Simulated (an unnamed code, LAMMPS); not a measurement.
# Charge trapping in glassy 57SiO2-27Al2O3-16BaO (mol %) (149 atoms), part 2 of 4

Aim: add and remove one electron in glassy 57SiO2-27Al2O3-16BaO (mol %) (149 atoms), with atoms held and relaxed, and read trapping energy and localisation.

unnamed code; Kohn-Sham DFT, PBE, PAW (set soft_1), plane waves.

The cell: 25 Si, 24 Al, 7 Ba and 93 O. The quench rate of 25 K/ps is many orders above laboratory rates. The network of bonds at the start is that of the classical potential that made the cell. The Brillouin zone is sampled at Γ only, in a cell whose shortest periodic width is 12 Å. The levels lack spin–orbit coupling.

So far. Step 2 (Single point at the start): The r.m.s. force at the start is 1.2 eV/Å. Step 3 (Relaxation): The relaxation converged after 20 steps, 11.8 eV below its start, with a largest force component of 0.016 eV/Å.

**4. Single point at the relaxed geometry**

One more single point at the end of the walk gives the fuller output and checks the residual forces.

input.yaml reads:

```yaml
crystal:
  lattice:
    - [12.2866, 0.0, 0.0]
    - [0.0, 12.2866, 0.0]
    - [0.0, 0.0, 12.2866]
  atoms:
    - { symbol: Si, position: [0.20641, 0.87303, 0.60718] }
    - { symbol: Si, position: [0.65218, 0.77479, 0.15404] }
    - { symbol: Si, position: [0.42961, 0.95764, 0.67701] }
    - { symbol: Si, position: [0.9905, 0.77383, 0.74488] }
    - { symbol: Si, position: [0.25352, 0.46467, 0.0614] }
    - { symbol: Si, position: [0.03095, 0.18239, 0.38274] }
    [... 137 atom lines left out ...]
    - { symbol: O, position: [0.08597, 0.687, 0.7905] }
    - { symbol: O, position: [0.94645, 0.11933, 0.01878] }
    - { symbol: O, position: [0.33213, 0.18318, 0.21158] }
    - { symbol: O, position: [0.73825, 0.77806, 0.86429] }
    - { symbol: O, position: [0.75553, 0.18505, 0.79656] }
    - { symbol: O, position: [0.75988, 0.22934, 0.02403] }
kpoints:
  mp_grid: { grid: [1, 1, 1] }
hamiltonian:
  xc: pbe
  pseudopotentials: { kind: paw, paw: { folder: soft_1 } }
scf:
  occupations: { method: gaussian, width: 0.025 }
output:
  forces: true
  stress: true
  populations: true
  dos:
    method: { smearing: { sigma: 0.15 } }
    de: 0.1
    projected: { site_lists: { Al: [Al], Ba: [Ba], O: [O], Si: [Si] } }
  eigenvalues: true
  write_density: true
  write_potential: true
  volumetric_format: npy
```

Launch:

```
dft run input.yaml --threads 4 --pin off --max-ram 8192MiB --backend cpu --events-out ev --progress --plain --runs-dir out
```

Numbers of over 12 decimals in the logs are rounded to 6 here.

Log:

```text
[...]
Crystal: 149 atoms, lattice volume = 1854.792 Å³
Basis set: ecut = 420 eV, 36257 PW (Γ), exchange–correlation on 180×180×180 points (8 copies of the dense FFT grid, shifted against one another)
Bands: 549, of which v1, the nominal top of the filled ones, is band 400 counted from 1 (399 counted from 0)
Symmetry: 1 space group operations
[...]
k-points: 1
[...]
SCF iter   1: F=—  HF=-123477.711297 eV  |F-HF|=—  |Δ(HF+E_count)|=         —  Δρ=1.07e-1  dr2=2.56e2  ethr=3.10e-3  ⟨swp⟩=8.0  Hψ=2903  notcnv=0  defer=124
[...]
SCF iter  12: F=-123401.280772 eV  HF=-123401.280772 eV  |F-HF|=5.25e-9  |Δ(HF+E_count)|=   3.36e-8  Δρ=9.32e-7  dr2=1.57e-8  ethr=1.25e-11  ⟨swp⟩=30.0  Hψ=5825  notcnv=0
SCF 1 converged in 12 iterations: F = -123401.280772 eV  dr2 = 1.57e-8
[...]
SCF converged after 12 iterations
Free energy (F): -123401.280772 eV
[...]
Internal energy: -123401.280772 eV  (E = F + TS)
E sigma→0 (E₀):  -123401.280772 eV
Fermi energy:    7.230515 eV
[...]
--- Forces (eV/Å), atoms counted from 1 ---
  atom   1  Si     0.00483792     0.00265349    -0.00270836
  atom   2  Si    -0.00330200    -0.00926629    -0.00399905
  atom   3  Si    -0.00814034    -0.00549599    -0.00124727
  atom   4  Si    -0.00902880     0.00024105    -0.00264216
  atom   5  Si     0.00867004     0.00397388     0.01012674
  atom   6  Si     0.00202180     0.00497475    -0.00168547
  atom   7  Si    -0.00802996     0.00265007    -0.01070845
  atom   8  Si    -0.01084507     0.00195563     0.00220428
  atom   9  Si     0.00572630     0.00384049     0.00183815
  atom  10  Si     0.00041113    -0.00070812     0.00289925
  atom  11  Si     0.00038900     0.01111273     0.00145503
  atom  12  Si     0.00110014     0.00084474     0.00869624
  atom  13  Si    -0.00405704    -0.00228215    -0.00380916
  atom  14  Si     0.00301285    -0.00491099     0.00545224
[...]
atom 148  O     -0.00310062     0.00250186     0.00504715
  atom 149  O     -0.00353928     0.00424109     0.00263130
  max |Σ_I F_I| component: 1.13e-4 eV/Å
--- Stress (GPa, compression-positive) ---
        1.662793       0.415530       0.269674
        0.415526       1.765479      -0.436317
        0.269674      -0.436317       1.169295
  P = ⅓ Tr σ = 1.5325 GPa (15.325 kbar)
--- Band table (eV) ---
[...]
--- Löwdin populations: 149 sites ---
  site symbol       q [e]
     0     Si      2.3620
     1     Si      2.4029
     2     Si      2.3462
[...]
148      O      6.7681
  spilling = 0.011577 (of n_electrons = 800.000000)
```

It took 35 s on 4 threads of Intel Xeon Platinum 8488C (Sapphire Rapids), shared host; peak memory 3.1 GiB.

The run gave:

```yaml
free_energy: -123401.2808 eV
free_energy_per_atom: -828.1965 eV/atom
scf_cycles: 12
pressure: 1.533 GPa
r_m_s_force_component: 0.00415 eV/Å
longest_force: 0.01928 eV/Å
fermi_energy: 7.231 eV
spacing_of_highest_filled_and_lowest_empty_level: 3.971 eV
spilling_of_the_projection: 0.01158
```

Löwdin charges by element (they lack the spilled electrons, 0.062 e an atom on average):

```tsv
element	coordination	atoms	mean charge (e)	spread	least	most
Al	all	24	1.31	0.0318	1.24	1.38
Ba	all	7	1.90	0.0252	1.87	1.95
O	all	93	-0.820	0.0663	-1.02	-0.715
Si	all	25	1.63	0.0405	1.51	1.68
```

States in the cell by windows of 1 eV, zero at the Fermi level; the larger projections on atomic orbitals stand beside the total:

```tsv
from (eV)	to (eV)	total	O p	Si p	Ba p
-14	-13	6.1	0.2	0.0	5.8
-13	-12	33.5	1.4	0.2	31.1
-12	-11	6.0	2.3	0.2	2.3
-11	-10	15.1	9.7	0.7	0.1
-10	-9	21.7	14.8	1.4	0.1
-9	-8	38.4	28.3	3.5	0.1
-8	-7	54.4	41.7	5.3	0.1
-7	-6	65.8	52.6	4.7	0.2
-6	-5	84.5	72.4	3.4	0.3
-5	-4	100.8	92.1	1.9	0.4
-4	-3	108.2	102.1	1.3	0.4
-3	-2	63.6	60.7	0.6	0.3
-2	-1	1.9	1.8	0.0	0.0
-1	1	0.0	0.0	0.0	0.0
1	2	0.9	0.0	0.0	0.0
2	3	1.2	0.0	0.0	0.0
3	4	26.2	2.0	2.0	0.0
4	5	49.2	4.0	5.4	0.1
```

Between -26 and -14 eV lie 186 more states.

The levels nearest the highest filled one (over half full), pooled over k-points and spins:

```tsv
level less the highest filled one (eV)	occupation
-0.400	2
-0.349	2
-0.281	2
-0.215	2
-0.129	2
0	2
3.97	0
5.18	0
5.27	0
5.29	0
5.39	0
5.41	0
```

Valence density in the bc plane at fractional x = 0.124, with atoms of Si and Al and Ba and O within 0.2 Å of it. It is the smooth field of the valence electrons, not physical close to the nuclei.

Values in e/Å³, 13 rows by 16 columns, each cell a mean:
```
0.3 0.0 0.1 0.3 0.5 0.2 1.0 1.6 0.2 0.0 0.0 0.0 0.1 0.8 0.9 1.1
0.7 0.9 0.3 0.7 1.5 0.5 0.3 0.4 0.1 0.0 0.1 0.2 0.1 0.4 0.9 0.7
1.4 2.4 0.5 0.3 0.2 0.2 0.3 0.2 0.1 0.1 1.3 1.8 0.2 0.0 0.1 0.1
0.1 0.2 0.3 0.9 0.5 0.1 0.1 0.1 0.0 0.1 0.6 0.7 0.2 0.3 0.2 0.0
0.1 0.0 0.1 0.7 0.5 0.1 0.1 0.0 0.1 1.4 1.5 0.2 0.2 0.9 0.7 0.2
1.5 0.1 0.3 0.5 0.2 0.2 0.3 0.1 0.2 2.5 2.5 0.2 0.1 0.2 0.5 2.9
1.1 0.2 2.0 4.7 0.6 0.1 0.1 0.2 0.2 0.2 0.2 0.1 0.1 0.1 0.3 2.2
0.1 0.1 0.5 1.0 0.2 0.0 0.3 1.7 0.8 0.2 1.9 3.1 0.4 0.1 0.0 0.1
0.3 0.5 0.2 0.1 0.3 0.2 0.3 1.1 0.4 0.1 1.3 2.2 0.3 0.2 0.2 0.1
0.2 0.3 0.1 0.1 0.2 0.2 0.1 0.2 0.1 0.0 0.0 0.1 0.1 0.2 0.3 0.1
0.2 0.1 0.1 0.2 0.1 0.1 0.4 1.4 0.5 0.0 0.1 0.7 0.4 0.1 0.1 0.2
0.1 0.1 0.6 2.5 0.7 0.1 0.2 0.7 0.3 0.1 0.4 4.0 2.0 0.1 0.1 0.1
0.1 0.0 0.2 0.9 0.3 0.1 0.2 0.4 0.1 0.1 0.1 0.4 0.3 0.2 0.6 0.4
```
Columns run along b (12.3 Å), rows up along c (12.3 Å). Atoms in or near the plane, at fractional coordinates: Si at (0.38, 0.85), Al at (0.97, 0.24), Ba at (0.91, 0.94), O at (0.20, 0.49), O at (0.69, 0.38), O at (0.73, 0.11), O at (0.62, 0.60), O at (0.98, 0.54).

Electrostatic potential energy in the bc plane at fractional x = 0.124, with atoms of Si and Al and Ba and O within 0.2 Å of it. With pseudopotentials it is smooth inside the atoms' cores, unlike the true potential.

Values in eV, 13 rows by 16 columns, each cell a mean:
```
  2  10  10   7   5   5  -3 -10   8   8  10  10   8 -13 -30 -27
  3   1   5   1  -9 -18 -20  -2  10  11  10  10   9  -2 -18 -12
 -3 -18 -16  -3   6 -11 -15   3  10  10  -5 -10   9   8   7   9
 11   8   3   0   6   8   8  10  11   6  -7  -2   8   8   9  11
 11  10  10   1  -5  -3   8  11  11  -3  -8   5   8  -1   1   8
 -4   8   8   1  -5  -5   7   7   1 -16 -11  11   9   4   1 -16
 -1   8 -10 -26   3   7   9   2  -8  -6   8  10  10   9   8  -9
 11  10   4  -1  10  11   9 -11  -3   5  -7 -16   5   9  11  11
  5   7   8   8  10   7  -2  -8   6  11  -1 -10   6   9   8   2
 -4   7  11  11  11   2  -6  -6   7  11  12  11  10   9  -1   3
  0   9  11  11  11   8   2 -10   7  12  12   6   8   9   3  -2
 10  10   6 -17   4  10  10   4   8  10   9 -23  -8  10   8   9
  7  10   8  -1   6   9   9   7   7   7  10   8   9   4  -8  -3
```
Columns run along b (12.3 Å; values clipped at the 3rd and 97th percentile), rows up along c (12.3 Å). Atoms in or near the plane, at fractional coordinates: Si at (0.38, 0.85), Al at (0.97, 0.24), Ba at (0.91, 0.94), O at (0.20, 0.49), O at (0.69, 0.38), O at (0.73, 0.11), O at (0.62, 0.60), O at (0.98, 0.54).

The highest filled and lowest empty levels differ by 3.97 eV (at Γ alone); a semilocal functional tends to put such gaps too low. In a disordered cell it changes from sample to sample, and tail or defect levels can set it. Mean Löwdin charges: Al +1.31, Ba +1.90, O -0.82, Si +1.63 e (they miss 1.2 % of the electrons, so they add up to more than the cell's charge).

**5. An extra electron, atoms held**

The electron count changes by one with the atoms held: a vertical process, on a uniform background, with spin and a narrow Fermi–Dirac smearing. Its energy against the neutral cell hangs on the program's zero of potential.

input.yaml, the sections that differ from step 4:

```yaml
crystal:
  lattice:
    - [12.2866, 0.0, 0.0]
    - [0.0, 12.2866, 0.0]
    - [0.0, 0.0, 12.2866]
  atoms:
    [... the 149 atom lines of step 4 ...]
total_charge: -1
scf:
  occupations: { method: fermi_dirac, width: 0.01 }
  lower_state_search: "off"
magnetization:
  spin_polarized: true
  initial_magnetization: 1
# kpoints, hamiltonian, output: as in step 4
```

Log:

```text
[...]
Crystal: 149 atoms, lattice volume = 1854.792 Å³
Basis set: ecut = 420 eV, 36257 PW (Γ), exchange–correlation on 180×180×180 points (8 copies of the dense FFT grid, shifted against one another)
Bands: 550, of which v1, the nominal top of the filled ones, is band 401 counted from 1 (400 counted from 0)
Symmetry: 1 space group operations
[...]
k-points: 1
[...]
Starting moments: Σ|m| = 1 μB on 149 of 149 sites
[...]
SCF iter   1: F=—  HF=-123468.488417 eV  |F-HF|=—  |Δ(HF+E_count)|=         —  Δρ=5.21e-2 (↑5.19e-2 ↓5.21e-2)  dr2=2.60e2  dr2_m=9.04e-2  M=1.000 μB ∫|m|=1.041 μB  β_m=1.00  ethr=3.10e-3  ⟨swp⟩=9.0  Hψ=5818  notcnv=0  defer=250
[...]
spin=Collinear: Resta preconditioning applied to the charge; magnetization (m = ρ↑ − ρ↓) channel mixes plain (no charge-response kernel on spin).
SCF iter   2: F=—  HF=-123418.706798 eV  |F-HF|=—  |Δ(HF+E_count)|=         —  Δρ=2.68e-2 (↑2.68e-2 ↓2.68e-2)  dr2=9.42e1  dr2_m=8.77e-3  M=1.000 μB ∫|m|=1.059 μB  β_m=0.30  ethr=3.10e-3  ⟨swp⟩=2.5  Hψ=2066  notcnv=0  defer=287
[...]
SCF iter   8: F=—  HF=-123392.069485 eV  |F-HF|=—  |Δ(HF+E_count)|=   1.50e-2  Δρ=4.73e-4 (↑4.73e-4 ↓4.72e-4)  dr2=7.11e-3  dr2_m=2.03e-3  M=0.276 μB ∫|m|=0.313 μB  β_m=0.30  ethr=3.95e-6  ⟨swp⟩=4.5  Hψ=1669  notcnv=0  defer=280
[...]
spin-set hold released at iteration 8 (site moments contracting): the magnetisation degrees of freedom join the quasi-Newton model from the next iteration; the mixer history was flushed
SCF iter   9: F=—  HF=-123392.074700 eV  |F-HF|=—  |Δ(HF+E_count)|=   5.22e-3  Δρ=3.46e-4 (↑3.46e-4 ↓3.42e-4)  dr2=4.19e-3  dr2_m=1.09e-3  M=0.261 μB ∫|m|=0.291 μB  β_m=0.65  ethr=8.87e-7  ⟨swp⟩=3.5  Hψ=1641  notcnv=0  defer=280
[...]
SCF iter  19: F=-123392.087612 eV  HF=-123392.087612 eV  |F-HF|=3.70e-9  |Δ(HF+E_count)|=   2.94e-8  Δρ=2.44e-7 (↑2.44e-7 ↓2.44e-7)  dr2=4.49e-9  dr2_m=2.75e-10  M=0.001 μB ∫|m|=0.002 μB  ethr=6.15e-12  ⟨swp⟩=6.0  Hψ=6180  notcnv=0
WARN: the starting moments were not kept: the SCF closed with an absolute magnetisation of 1.5e-3 μB, where they sum to 1 μB in size (149 sites). That is at most 0.1 of that sum. Measured as dr2_m measures the in/out step, that magnetisation stands 7.0e-9 eV from none, [...]
SCF 1 converged in 19 iterations: F = -123392.087612 eV  dr2 = 4.49e-9
[...]
SCF converged after 19 iterations
Magnetization: 0.0015 μB (400.5007 up, 400.4993 down)
Absolute magnetization: 0.0016 μB (∫|ρ↑−ρ↓|, with the PAW one-centre terms)
[...]
Per-site moments (μB) at R_I (Å): [(3.1427460956657993e-6, 0.684044), (1.2887851506615132e-6, 0.666371), (2.178276082196628e-6, 0.677092), (2.3591800415263913e-6, 0.665562), (2.567300609976736e-6, 0.663825), [...]
Free energy (F): -123392.087612 eV
[...]
Internal energy: -123392.073749 eV  (E = F + TS)
E sigma→0 (E₀):  -123392.080681 eV
Entropy (-TS):   -0.013863 eV (-0.093 meV/atom)
Fermi energy:    9.197610 eV
[...]
--- Forces (eV/Å), atoms counted from 1 ---
  atom   1  Si     0.00705261     0.01888073     0.00821356
  atom   2  Si    -0.03870650    -0.04271085    -0.03123204
  atom   3  Si    -0.00061973    -0.01435039    -0.00064265
  atom   4  Si    -0.02313483     0.00921717    -0.01086466
  atom   5  Si     0.03718755     0.04270894     0.05273877
  atom   6  Si    -0.01844818     0.03645128    -0.01323691
  atom   7  Si     0.02502366     0.02395772     0.01255716
  atom   8  Si     0.00981807    -0.00371190     0.01051457
  atom   9  Si     0.03073657    -0.04149424    -0.00178497
  atom  10  Si     0.03898041    -0.04355939     0.04578660
  atom  11  Si     0.02036269     0.05686455     0.02720337
  atom  12  Si     0.01212841     0.02683511    -0.00256520
  atom  13  Si    -0.01719401    -0.00608370     0.01078466
  atom  14  Si    -0.00747836    -0.02073453    -0.04536828
[...]
atom 148  O      0.00294522     0.00700341    -0.03333268
  atom 149  O     -0.00230843    -0.03808216    -0.01937514
  max |Σ_I F_I| component: 2.63e-5 eV/Å
--- Stress (GPa, compression-positive) ---
        1.934690       0.376304       0.269471
        0.376300       2.036530      -0.441769
        0.269471      -0.441769       1.422247
  P = ⅓ Tr σ = 1.7978 GPa (17.978 kbar)
--- Band table (eV) ---
[...]
--- Löwdin populations: 149 sites ---
  site symbol       q [e]    m [muB]
     0     Si      2.3706     0.0000
     1     Si      2.4083     0.0000
     2     Si      2.3534     0.0000
[...]
148      O      6.7711     0.0000
  spilling = 0.011622 (of n_electrons = 801.000000)
```

Run time: 96 s. Hardware: 4 threads; peak memory 5 GiB; 6.3 min of CPU time.

The program notes that starting moments were not kept.

An extra electron, atoms held: the energy stands 9.19 eV above that of the reference. An odd electron should give 1 μB; this run ended with the carrier shared between both spins.

The levels nearest the highest filled one (over half full), pooled over k-points and spins:

```tsv
level less the highest filled one (eV)	occupation
-4.10	1
-3.98	1
-3.98	1
0	0.501
1.0e-4	0.499
1.22	0
1.22	0
1.28	0
```

**6. An extra electron, atoms relaxed**

The atoms now respond to the charge; the energy gained comes from screening by the atoms, from trapping if the charge localises, and from any strain left in the reference.

input.yaml, the sections that differ from step 5:

```yaml
output:
  forces: true
relax:
  f_tol: 0.05
  max_steps: 90
# crystal, total_charge, kpoints, hamiltonian, scf, magnetization: as in step 5
```

Log:

```text
[...]
Crystal: 149 atoms, lattice volume = 1854.792 Å³
Basis set: ecut = 420 eV, 36257 PW (Γ), exchange–correlation on 180×180×180 points (8 copies of the dense FFT grid, shifted against one another)
Bands: 550, of which v1, the nominal top of the filled ones, is band 401 counted from 1 (400 counted from 0)
Symmetry: 1 space group operations
[...]
k-points: 1
[...]
Starting moments: Σ|m| = 1 μB on 149 of 149 sites
[...]
SCF iter   1: F=—  HF=-123468.488414 eV  |F-HF|=—  |Δ(HF+E_count)|=         —  Δρ=5.21e-2 (↑5.19e-2 ↓5.21e-2)  dr2=2.60e2  dr2_m=9.04e-2  M=1.000 μB ∫|m|=1.041 μB  β_m=1.00  ethr=3.10e-3  ⟨swp⟩=9.0  Hψ=5818  notcnv=0  defer=250
[...]
SCF iter   2: F=—  HF=-123418.706789 eV  |F-HF|=—  |Δ(HF+E_count)|=         —  Δρ=2.68e-2 (↑2.68e-2 ↓2.68e-2)  dr2=9.42e1  dr2_m=8.77e-3  M=1.000 μB ∫|m|=1.059 μB  β_m=0.30  ethr=3.10e-3  ⟨swp⟩=2.5  Hψ=2066  notcnv=0  defer=287
[...]
SCF iter   8: F=—  HF=-123392.073515 eV  |F-HF|=—  |Δ(HF+E_count)|=   1.90e-2  Δρ=4.73e-4 (↑4.73e-4 ↓4.72e-4)  dr2=7.10e-3  dr2_m=2.03e-3  M=0.276 μB ∫|m|=0.313 μB  β_m=0.30  ethr=3.95e-6  ⟨swp⟩=4.0  Hψ=1850  notcnv=0  defer=280
[...]
SCF iter  10: F=—  HF=-123392.087014 eV  |F-HF|=—  |Δ(HF+E_count)|=   8.29e-3  Δρ=7.71e-5 (↑6.53e-5 ↓7.71e-5)  dr2=5.09e-4  dr2_m=1.44e-5  M=0.202 μB ∫|m|=0.215 μB  β_m=0.69  ethr=5.23e-7  ⟨swp⟩=4.0  Hψ=1940  notcnv=0  defer=280
[...]
SCF iter  15: F=-123392.087602 eV  HF=-123392.087601 eV  |F-HF|=1.39e-6  |Δ(HF+E_count)|=   8.71e-6  Δρ=6.99e-6 (↑6.99e-6 ↓6.61e-6)  dr2=5.90e-7  dr2_m=5.94e-7  M=0.072 μB ∫|m|=0.076 μB  β_m=0.97  ethr=5.04e-11  ⟨swp⟩=1.0  Hψ=3292  notcnv=0
SCF iter  16: F=-123392.087609 eV  HF=-123392.087608 eV  |F-HF|=5.04e-7  |Δ(HF+E_count)|=   7.79e-6  Δρ=4.21e-6 (↑3.70e-6 ↓4.21e-6)  dr2=2.44e-7  dr2_m=1.99e-7  M=0.041 μB ∫|m|=0.043 μB  ethr=5.04e-11  ⟨swp⟩=1.0  Hψ=3334  notcnv=0
[...]
SCF 1 converged in 16 iterations: F = -123392.087609 eV  dr2 = 2.44e-7
[...]
relax step   1: F+E_penalty+E_count = -123392.08760899 eV  Δ(F+E_penalty+E_count) = +0.000e0 eV  max|allowed force component| = 9.799e-2 eV/Å  Δτ_max = 0.0000 Å  (16 SCF iters, dr2 threshold 6.25e-5 eV, accepted)
[...]
relax step   2: F+E_penalty+E_count = -123392.08904354 eV  Δ(F+E_penalty+E_count) = -1.435e-3 eV  max|allowed force component| = 1.082e-1 eV/Å  Δτ_max = 0.0292 Å  (14 SCF iters, accepted)
[...]
relax step   3: F+E_penalty+E_count = -123392.09337330 eV  Δ(F+E_penalty+E_count) = -4.330e-3 eV  max|allowed force component| = 3.624e-2 eV/Å  Δτ_max = 0.0146 Å  (13 SCF iters, accepted)
SCF converged after 13 iterations
Magnetization: 0.0000 μB (400.5000 up, 400.5000 down)
Absolute magnetization: 0.0000 μB (∫|ρ↑−ρ↓|, with the PAW one-centre terms)
[...]
Per-site moments (μB) at R_I (Å): [(1.357847480505239e-9, 0.684200), (7.392033566648255e-10, 0.666658), (1.1273437863674331e-9, 0.677359), (1.1545076075105297e-9, 0.665681), (1.3852592623392896e-9, 0.663965), [...]
Free energy (F): -123392.093373 eV
[...]
Internal energy: -123392.079510 eV  (E = F + TS)
E sigma→0 (E₀):  -123392.086442 eV
Entropy (-TS):   -0.013863 eV (-0.093 meV/atom)
Fermi energy:    9.188594 eV
[...]
Σ components = -123392.093373   (vs F -123392.093373, Δ=0.00e0)
--- Forces (eV/Å), atoms counted from 1 ---
  atom   1  Si    -0.01538227    -0.00267882     0.01311361
  atom   2  Si     0.00959163    -0.01392637    -0.01009320
  atom   3  Si     0.00400988     0.00100326    -0.00582622
  atom   4  Si    -0.01135365     0.01123932    -0.00596253
[...]
atom 149  O      0.00339329    -0.01899712    -0.00785075
  max |Σ_I F_I| component: 8.34e-5 eV/Å
--- Relaxed structure (3 steps of the walk, 3 accepted, 0 SCFs on fresh bases) ---
  F+E_penalty+E_count = -123392.09337330 eV   max|allowed force component| = 3.624e-2 eV/Å
  atoms:
    - { symbol: Si, position: [0.206298, 0.873035, 0.607031] }
    - { symbol: Si, position: [0.652219, 0.775271, 0.154166] }
    - { symbol: Si, position: [0.429670, 0.957596, 0.676562] }
    - { symbol: Si, position: [0.990275, 0.774125, 0.744830] }
[...]
- { symbol: O, position: [0.759961, 0.229235, 0.024308] }
```

Elapsed: 2.3 min, on 4 threads; peak memory 5 GiB.

The relaxation converged after 3 steps, 0.00576 eV below its start, with a largest force component of 0.036 eV/Å.

An extra electron, atoms relaxed: the energy stands 9.19 eV above that of the reference. An odd electron should give 1 μB; this run ended with the carrier shared between both spins.

[end of part 2 of 4]

[Logs are printed without paths, hosts, clocks, repeated set-up lines and the standing remarks that a program may print on its own settings, such as how far it seeks lower states.]

[Hosts, paths, dates, database ids (printed as entryN), source tags and the programs' standing remarks are cut or masked in the printed files.]
